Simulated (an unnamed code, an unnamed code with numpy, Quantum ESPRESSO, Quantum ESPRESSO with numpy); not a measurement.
# Ag3SF (invented, antiperovskite type): band edges in two programs

Aim: do two plane-wave programs agree on the gap, masses and deformation potentials of Ag3SF (invented, antiperovskite type)?

Calculated with Quantum ESPRESSO 7.5 and the unnamed code; DFT PBEsol, scalar-relativistic, plane waves, GBRV ultrasoft pseudopotentials, in the first sound run; inputs show where later runs differ.

Most raw output is cut from this account.

## 1. The starting structure

It takes space group Pm-3m (No. 221, cubic). Conventional cell: a = 4.643 Å, b = 4.643 Å, c = 4.643 Å, α = 90.00°, β = 90.00°, γ = 90.00°. Nearest to F lie 12 Ag at 3.28 Å. S has 6 Ag at 2.32 Å nearest. Nearest to Ag lie 2 S at 2.32 Å. Farther neighbours and most contacts between anions are not listed.

Coordinates:

```cif
data_structure
_symmetry_space_group_name_H-M 'Pm-3m'
_symmetry_Int_Tables_number 221
_cell_length_a 4.6434
_cell_length_b 4.6434
_cell_length_c 4.6434
_cell_angle_alpha 90.000
_cell_angle_beta 90.000
_cell_angle_gamma 90.000
_cell_volume 100.12
loop_
_atom_site_label
_atom_site_type_symbol
_atom_site_symmetry_multiplicity
_atom_site_Wyckoff_symbol
_atom_site_fract_x
_atom_site_fract_y
_atom_site_fract_z
_atom_site_occupancy
F1 F 1 a 0.00000 0.00000 0.00000 1
S1 S 1 b 0.50000 0.50000 0.50000 1
Ag1 Ag 3 c 0.50000 0.50000 0.00000 1
```

## 2. Ground state, Quantum ESPRESSO

The self-consistent density of the unstrained cell, on which its band runs build.

File scf.in:

```
&control
   calculation = 'scf'
   prefix = 'x'
   outdir = './tmp'
   pseudo_dir = './pseudo'
   tprnfor = .true.
   tstress = .true.
/
&system
   ibrav = 0
   nat = 5
   ntyp = 3
   ecutwfc = 45.0
   ecutrho = 270.0
   occupations = 'smearing'
   smearing = 'mv'
   degauss = 0.02
/
&electrons
   conv_thr = 1.0d-12
   mixing_beta = 0.7
   electron_maxstep = 100
/
ATOMIC_SPECIES
 F      18.9984  F.upf
 S      32.0600  S.upf
 Ag    107.8682  Ag.upf
CELL_PARAMETERS angstrom
     4.643419268    0.000000000    0.000000000
     0.000000000    4.643419268    0.000000000
     0.000000000    0.000000000    4.643419268
ATOMIC_POSITIONS crystal
 F      0.000000000   0.000000000   0.000000000
 S      0.500000000   0.500000000   0.500000000
 Ag     0.500000000   0.500000000   0.000000000
 Ag     0.500000000   0.000000000   0.500000000
 Ag     0.000000000   0.500000000   0.500000000
K_POINTS automatic
 6 6 6 0 0 0
```

Command:

```sh
$ OMP_NUM_THREADS=1 mpirun -n 4 pw.x -nk 4 -in scf.in > scf.out
```

This step gave:

* free energy: -13049.0471 eV
* energy per atom: -2609.8094 eV
* volume per atom: 20.02 Å³
* pressure: -0.002 GPa
* gap on the ground-state mesh: 1.626 eV

At this level the gap is 1.63 eV on the k-mesh of the self-consistent run, which can miss the band edges.

## 3. Bands over the whole zone, Quantum ESPRESSO

Transport needs the bands over the whole zone. They are solved at fixed density on 12×12×12 points, with empty bands.

nscf.in, as its differences from scf.in of step 2:

```diff
@@ -1,3 +1,4 @@
 &control
-   calculation = 'scf'
+  verbosity = 'high'
+   calculation = 'nscf'
    prefix = 'x'
@@ -5,6 +6,5 @@
    pseudo_dir = './pseudo'
-   tprnfor = .true.
-   tstress = .true.
 /
 &system
+  nbnd = 46
    ibrav = 0
@@ -19,2 +19,4 @@
 &electrons
+  diago_full_acc = .true.
+  diago_thr_init = 1.0d-9
    conv_thr = 1.0d-12
@@ -38,2 +40,2 @@
 K_POINTS automatic
- 6 6 6 0 0 0
+ 12 12 12 0 0 0
```

Command:

```sh
$ OMP_NUM_THREADS=1 mpirun -n 4 pw.x -nk 4 -in nscf.in > nscf.out
```

This step gave:

```
gap on the band mesh : 1.626 eV
```

## 4. Effective masses, Quantum ESPRESSO

The curvature is taken from levels at small steps around each extremum, in 13 directions and at two step lengths.

bands.in, as its differences from nscf.in of step 3:

```diff
@@ -2,3 +2,3 @@
   verbosity = 'high'
-   calculation = 'nscf'
+   calculation = 'bands'
    prefix = 'x'
@@ -39,3 +39,12 @@
  Ag     0.000000000   0.500000000   0.500000000
-K_POINTS automatic
- 12 12 12 0 0 0
+K_POINTS crystal
+ 212
+   0.000000000  0.000000000  0.000000000 1
+   0.005912185  0.000000000  0.000000000 1
+   0.000000000  0.005912185  0.000000000 1
+   0.000000000  0.000000000  0.005912185 1
+   0.004180546  0.004180546  0.000000000 1
+   0.004180546 -0.004180546  0.000000000 1
+   0.004180546  0.000000000  0.004180546 1
+   0.004180546  0.000000000 -0.004180546 1
+      [... 204 more points cut here ...]
```

Command:

```sh
$ OMP_NUM_THREADS=1 mpirun -n 4 pw.x -nk 4 -in bands.in > bands.out
```

This step gave:

| Property | Result |
| --- | --- |
| gap | 1.626 eV |
| least direct gap at the extrema | 2.432 eV |

Principal masses from central differences at 0.008 and 0.03 1/Å; none where several bands meet, where no mass tensor could be fitted or where the gap at the point is too small for a parabola; 0.04 and 0.08 1/Å away from Γ, extrapolated to zero step, since the plane-wave count jumps with k. Band extrema:

```
      band  point  k1    k2    k3  valleys in the zone  degeneracy  E - E_VBM (eV)  direct gap there (eV)  m1 (m_e)  m2 (m_e)  m3 (m_e)  DOS mass of one valley (m_e)  conductivity mass (m_e)  non-parabolicity (1/eV)
conduction      Γ   0     0     0                    1           1           1.626                  2.463     0.394     0.394     0.394                         0.394                    0.394                        -
conduction      X   0     0  -0.5                    3           1           2.396                  3.089     0.499     0.499      23.1                          1.79                     0.74                        -
conduction      M   0  -0.5  -0.5                    3           1           2.432                  2.432     0.207     0.207      0.72                         0.314                    0.272                        -
   valence      M   0  -0.5  -0.5                    3           2               0                  2.432         -         -         -                             -                        -                        -
```

Cartesian directions of the cell. Directional masses, by row:

| band | point | branch from the edge | offset from the edge (eV) | m along 100 (m_e) | m along 010 (m_e) | m along 001 (m_e) | m along 110 (m_e) | m along 101 (m_e) | m along 011 (m_e) | m along 111 (m_e) |
| --- | --- | --- | --- | --- | --- | --- | --- | --- | --- | --- |
| conduction | Γ | 1 | 0 | 0.394 | 0.394 | 0.394 | 0.394 | 0.394 | 0.394 | 0.394 |
| conduction | X | 1 | 0 | 0.498 | 0.498 | 22.7 | 0.499 | 0.977 | 0.977 | 0.74 |
| conduction | M | 1 | 0 | 0.72 | 0.207 | 0.207 | 0.322 | 0.322 | 0.207 | 0.272 |
| valence | M | 1 | 0 | 16.2 | 1.82 | 1.82 | 3.27 | 3.27 | 1.8 | 2.56 |
| valence | M | 2 | 0 | 16.2 | 0.418 | 0.418 | 0.815 | 0.815 | 0.419 | 0.621 |

The refined gap is 1.626 eV, within a few meV of the value on the ground-state mesh.

## 5. Transport from the interpolated bands, Quantum ESPRESSO

Boltzmann transport with one relaxation time: doping only moves the chemical potential, and τ drops out of the Seebeck and Hall coefficients.

This step: DFT PBEsol, scalar-relativistic, plane waves, GBRV ultrasoft pseudopotentials (Quantum ESPRESSO with numpy post-processing).

Numbers from this step:

```
hole density-of-states mass at 300 K     : 12.1 m_e, all valleys
electron density-of-states mass at 300 K : 0.407 m_e, all valleys; rough where light
gap used                                 : 1.626 eV
```

Mean of the diagonal. Table of Seebeck coefficient by n-type doping:

| n-type doping (cm^-3) | 300 K (μV/K) | 600 K (μV/K) | 900 K (μV/K) |
| --- | --- | --- | --- |
| 1.0e17 | -574 | -664 | -713 |
| 1.0e18 | -377 | -466 | -520 |
| 3.0e18 | -284 | -372 | -426 |
| 1.0e19 | -188 | -271 | -323 |
| 3.0e19 | -113 | -184 | -234 |
| 1.0e20 | -55.2 | -104 | -145 |
| 3.0e20 | -28.3 | -56.3 | -85.7 |
| 1.0e21 | -17.5 | -41.5 | -68.3 |

Mean of the diagonal. The Seebeck coefficient by p-type doping:

```
p-type doping (cm^-3)  300 K (μV/K)  600 K (μV/K)  900 K (μV/K)
               1.0e17           999          1061           934
               1.0e18           800           862           890
               3.0e18           706           768           797
               1.0e19           602           664           694
               3.0e19           508           569           599
               1.0e20           404           465           495
               3.0e20           311           371           400
               1.0e21           210           267           296
```

Settings: bands on 12×12×12 points, 599 star functions (5 a point), sums on 77×77×77; no shift of the gap.

## 6. Deformation potentials, Quantum ESPRESSO

Levels of different cells share no zero. Differences between bands need none; single edges are taken against the potential at the nuclei and a deep semicore band.

Numbers from this step:

| Item | Value |
| --- | --- |
| bulk modulus | 64.9 GPa |
| conduction volume potential | -7.45 eV, from the deepest semicore band |
| valence volume potential | -2.487 eV, from the deepest semicore band |
| C11 | 149.3 GPa |
| C12 | 22.7 GPa |
| C44 | -6.6 GPa |
| effective acoustic potentials | 7.45 eV, electrons, as the scattering model takes them: the volume part, with a shear part where a uniaxial potential or b and d were obtained; below cubic symmetry the r.m.s. over the strain directions that were run, each counted once |
| volume deformation potential of the gap | -4.963 eV, dE_gap/dlnV |
| pressure coefficient of the gap | 76.5 meV/GPa |

Central differences at +-0.01; hydro per unit volume strain; trig: xy = yz = xz; mean over a degenerate set; potential at the nuclei: smooth potential under a Gaussian of 0.2 Å, mean over atoms; neither reference gives absolute potentials. Deformation, by row:

```csv
strain,band,point,kx (Å⁻¹),ky (Å⁻¹),kz (Å⁻¹),"dE/d(strain), from the electrostatic potential at the nuclei (eV)",the same from the deepest semicore band (eV),lowest branch less the mean (eV),highest branch less the mean (eV)
hydro,conduction,Γ,0,0,0,-7.033,-7.45,-,-
hydro,valence,M,0,-0.677,-0.677,-2.07,-2.487,0,0
zz,conduction,Γ,0,0,0,-7.03,-8.779,-,-
zz,valence,M,0,-0.677,-0.677,-2.084,-3.833,-1.419,1.419
zz,valence,M,-0.677,-0.677,0,-2.052,-3.801,0,0
trig,conduction,Γ,0,0,0,0.002,0.002,-,-
trig,valence,M,0,-0.677,-0.677,-0.001,-0.001,-1.453,1.453
```

One per cent more volume, by uniform scaling, moves the gap of 1.63 eV by -50 meV.

## 7. Bands over the whole zone, the unnamed code

This step: DFT PBEsol, scalar-relativistic, plane waves, PAW (unnamed code).

File input.yaml:

```yaml
crystal:
  lattice:
    - [4.643419268, 0.0, 0.0]
    - [0.0, 4.643419268, 0.0]
    - [0.0, 0.0, 4.643419268]
  atoms:
    - { symbol: F, position: [0.0, 0.0, 0.0] }
    - { symbol: S, position: [0.5, 0.5, 0.5] }
    - { symbol: Ag, position: [0.5, 0.5, 0.0] }
    - { symbol: Ag, position: [0.5, 0.0, 0.5] }
    - { symbol: Ag, position: [0.0, 0.5, 0.5] }
kpoints:
  mp_grid: { grid: [6, 6, 6] }
  band_path:
    path:
      - [[0.0, 0.0, 0.0], [0.0, 0.5, 0.0], [0.5, 0.5, 0.0], [0.0, 0.0, 0.0], [0.5, 0.5, 0.5], [0.0, 0.5, 0.0]]
      - [[0.5, 0.5, 0.5], [0.5, 0.5, 0.0]]
    npoints: 8
hamiltonian:
  xc: pbesol
scf:
  occupations: { method: gaussian, width: 0.01 }
  n_extra_bands: 11
output:
  eigenvalues: true
  boltztrap: { nscf_kmesh: [12, 12, 12] }
checkpoint:
  read: start.run
  write: ck
  compress: false
  write_wavefunctions: false
  write_every: 100000
```

Command:

```sh
$ dft run input.yaml --threads 4 --pin off --max-ram 9216MiB --backend cpu --events-out ev --progress --plain --runs-dir out
```

Run time: 6.2 s. Hardware: 4 threads; peak memory 0.46 GiB; 24 s of CPU time.

Numbers from this step:

```yaml
free_energy: -24250.1957 eV
energy_per_atom: -4850.0391 eV
gap_on_the_ground_state_mesh: 1.633 eV
direct_gap_on_the_ground_state_mesh: 2.434 eV
```

Electronic bands along the path, in eV, zero at the Fermi level of the run; v1 is the highest filled band, c1 the lowest empty one:

```csv
point,v4,v3,v2,v1,c1,c2,c3,c4
Γ,-3.10,-1.65,-1.65,-1.65,0.82,2.93,2.93,6.94
halfway,-2.88,-1.65,-1.58,-1.58,1.46,3.06,3.44,6.66
X,-2.48,-1.65,-1.51,-1.51,1.58,3.25,4.49,6.16
halfway,-2.05,-1.45,-1.31,-1.08,1.96,3.11,3.90,5.36
M,-1.69,-1.38,-0.82,-0.82,1.62,1.78,5.64,5.64
halfway,-2.40,-1.51,-1.46,-1.31,1.98,3.35,3.72,4.80
Γ,-3.10,-1.65,-1.65,-1.65,0.82,2.93,2.93,6.94
halfway,-2.10,-1.29,-1.29,-1.19,3.06,3.75,3.75,4.35
R,-2.06,-0.84,-0.84,-0.84,2.51,2.51,2.51,7.01
halfway,-1.70,-1.33,-1.05,-1.00,3.26,3.33,3.54,4.03
X,-2.48,-1.65,-1.51,-1.51,1.58,3.25,4.49,6.16
jump to R,-2.06,-0.84,-0.84,-0.84,2.51,2.51,2.51,7.01
halfway,-1.73,-1.15,-0.84,-0.84,2.08,3.55,3.67,3.67
M,-1.69,-1.38,-0.82,-0.82,1.62,1.78,5.64,5.64
```

On this path the gap is indirect, 1.63 eV, with the valence top at M and the conduction bottom at Γ. The least direct gap is 2.44 eV.

## 8. Effective masses, the unnamed code

input.yaml, the sections that differ from step 7:

```yaml
kpoints:
  mp_grid: { grid: [6, 6, 6] }
output:
  eigenvalues: true
  eigenstates:
    kpoints:
      - [0.0, 0.0, 0.0]
      - [0.005912185, 0.0, 0.0]
      - [0.0, 0.005912185, 0.0]
      - [0.0, 0.0, 0.005912185]
      - [0.004180546, 0.004180546, 0.0]
      - [0.004180546, -0.004180546, 0.0]
      - [0.004180546, 0.0, 0.004180546]
      - [0.004180546, 0.0, -0.004180546]
      [... 257 more points cut here ...]
# crystal, hamiltonian, scf, checkpoint: as in step 7
```

Elapsed: 13 s, on 4 threads; peak memory 0.76 GiB; 49 s of CPU time.

This step gave:

```
gap                             : 1.633 eV
least direct gap at the extrema : 2.434 eV
```

Principal masses from central differences at 0.008 and 0.03 1/Å; none where several bands meet, where no mass tensor could be fitted or where the gap at the point is too small for a parabola. Band extrema:

| band | point | k1 | k2 | k3 | valleys in the zone | degeneracy | E - E_VBM (eV) | direct gap there (eV) | m1 (m_e) | m2 (m_e) | m3 (m_e) | DOS mass of one valley (m_e) | conductivity mass (m_e) | non-parabolicity (1/eV) |
| --- | --- | --- | --- | --- | --- | --- | --- | --- | --- | --- | --- | --- | --- | --- |
| conduction | Γ | 0 | 0 | 0 | 1 | 1 | 1.633 | 2.47 | 0.395 | 0.395 | 0.395 | 0.395 | 0.395 | - |
| conduction | X | 0 | 0 | -0.5 | 3 | 1 | 2.397 | 3.09 | 0.508 | 0.508 | 22.2 | 1.79 | 0.753 | - |
| conduction | M | 0 | -0.5 | -0.5 | 3 | 1 | 2.434 | 2.434 | 0.207 | 0.207 | 0.725 | 0.315 | 0.272 | - |
| valence | M | 0 | -0.5 | -0.5 | 3 | 2 | 0 | 2.434 | - | - | - | - | - | - |
| valence | R | -0.5 | -0.5 | -0.5 | 1 | 3 | -0.0285 | 3.356 | - | - | - | - | - | - |

Cartesian directions of the cell. Directional masses, by row:

| band | point | branch from the edge | offset from the edge (eV) | m along 100 (m_e) | m along 010 (m_e) | m along 001 (m_e) | m along 110 (m_e) | m along 101 (m_e) | m along 011 (m_e) | m along 111 (m_e) |
| --- | --- | --- | --- | --- | --- | --- | --- | --- | --- | --- |
| conduction | Γ | 1 | 0 | 0.395 | 0.395 | 0.395 | 0.395 | 0.395 | 0.395 | 0.395 |
| conduction | X | 1 | 0 | 0.506 | 0.506 | 30.8 | 0.513 | 0.993 | 0.993 | 0.748 |
| conduction | M | 1 | 0 | 0.725 | 0.207 | 0.207 | 0.322 | 0.322 | 0.207 | 0.272 |
| valence | M | 1 | 0 | 16.2 | 1.81 | 1.81 | 3.23 | 3.23 | 1.79 | 2.53 |
| valence | M | 2 | 0 | 16.2 | 0.418 | 0.418 | 0.812 | 0.812 | 0.419 | 0.624 |
| valence | R | 1 | 0 | - | - | - | - | - | - | 6 |
| valence | R | 2 | 0 | - | - | - | 3.27 | 3.27 | 3.27 | 3.42 |
| valence | R | 3 | 0 | 1.37 | 1.37 | 1.37 | 2.3 | 2.3 | 2.3 | 3.42 |

The refined gap is 1.633 eV, within a few meV of the value on the ground-state mesh.

## 9. Transport from the interpolated bands, the unnamed code

This step: DFT PBEsol, scalar-relativistic, plane waves, PAW (unnamed code with numpy post-processing).

This step gave:

```
hole density-of-states mass at 300 K     : 12.3 m_e, all valleys
electron density-of-states mass at 300 K : 0.41 m_e, all valleys; rough where light
gap used                                 : 1.633 eV
```

Mean of the diagonal. Seebeck coefficient against n-type doping:

```csv
n-type doping (cm^-3),300 K (μV/K),600 K (μV/K),900 K (μV/K)
1.0e17,-574,-664,-713
1.0e18,-377,-466,-520
3.0e18,-285,-372,-426
1.0e19,-188,-271,-324
3.0e19,-113,-185,-234
1.0e20,-55.4,-105,-146
3.0e20,-28.4,-56.4,-86.1
1.0e21,-17.5,-42,-69.1
```

Mean of the diagonal. Seebeck coefficient against p-type doping:

```
p-type doping (cm^-3)  300 K (μV/K)  600 K (μV/K)  900 K (μV/K)
               1.0e17          1000          1061           944
               1.0e18           802           862           890
               3.0e18           707           768           797
               1.0e19           603           664           694
               3.0e19           509           569           599
               1.0e20           406           466           495
               3.0e20           312           371           400
               1.0e21           211           268           296
```

Settings: bands on 12×12×12 points, 599 star functions (5 a point), sums on 77×77×77; no shift of the gap.

The thermal density-of-states mass of electrons, 0.41 mₑ, agrees with 0.40 mₑ from the curvature and the valley count.

(Continued in part 2 of 2.)

[Launcher and loader lines and one remark on files are left out of these logs.]

[Logs are printed without paths, hosts, clocks, repeated set-up lines and the standing remarks that a program may print on its own settings, such as how far it seeks lower states.]

[Hosts, paths, dates, database ids (printed as entryN), source tags and the programs' standing remarks are cut or masked in the printed files.]
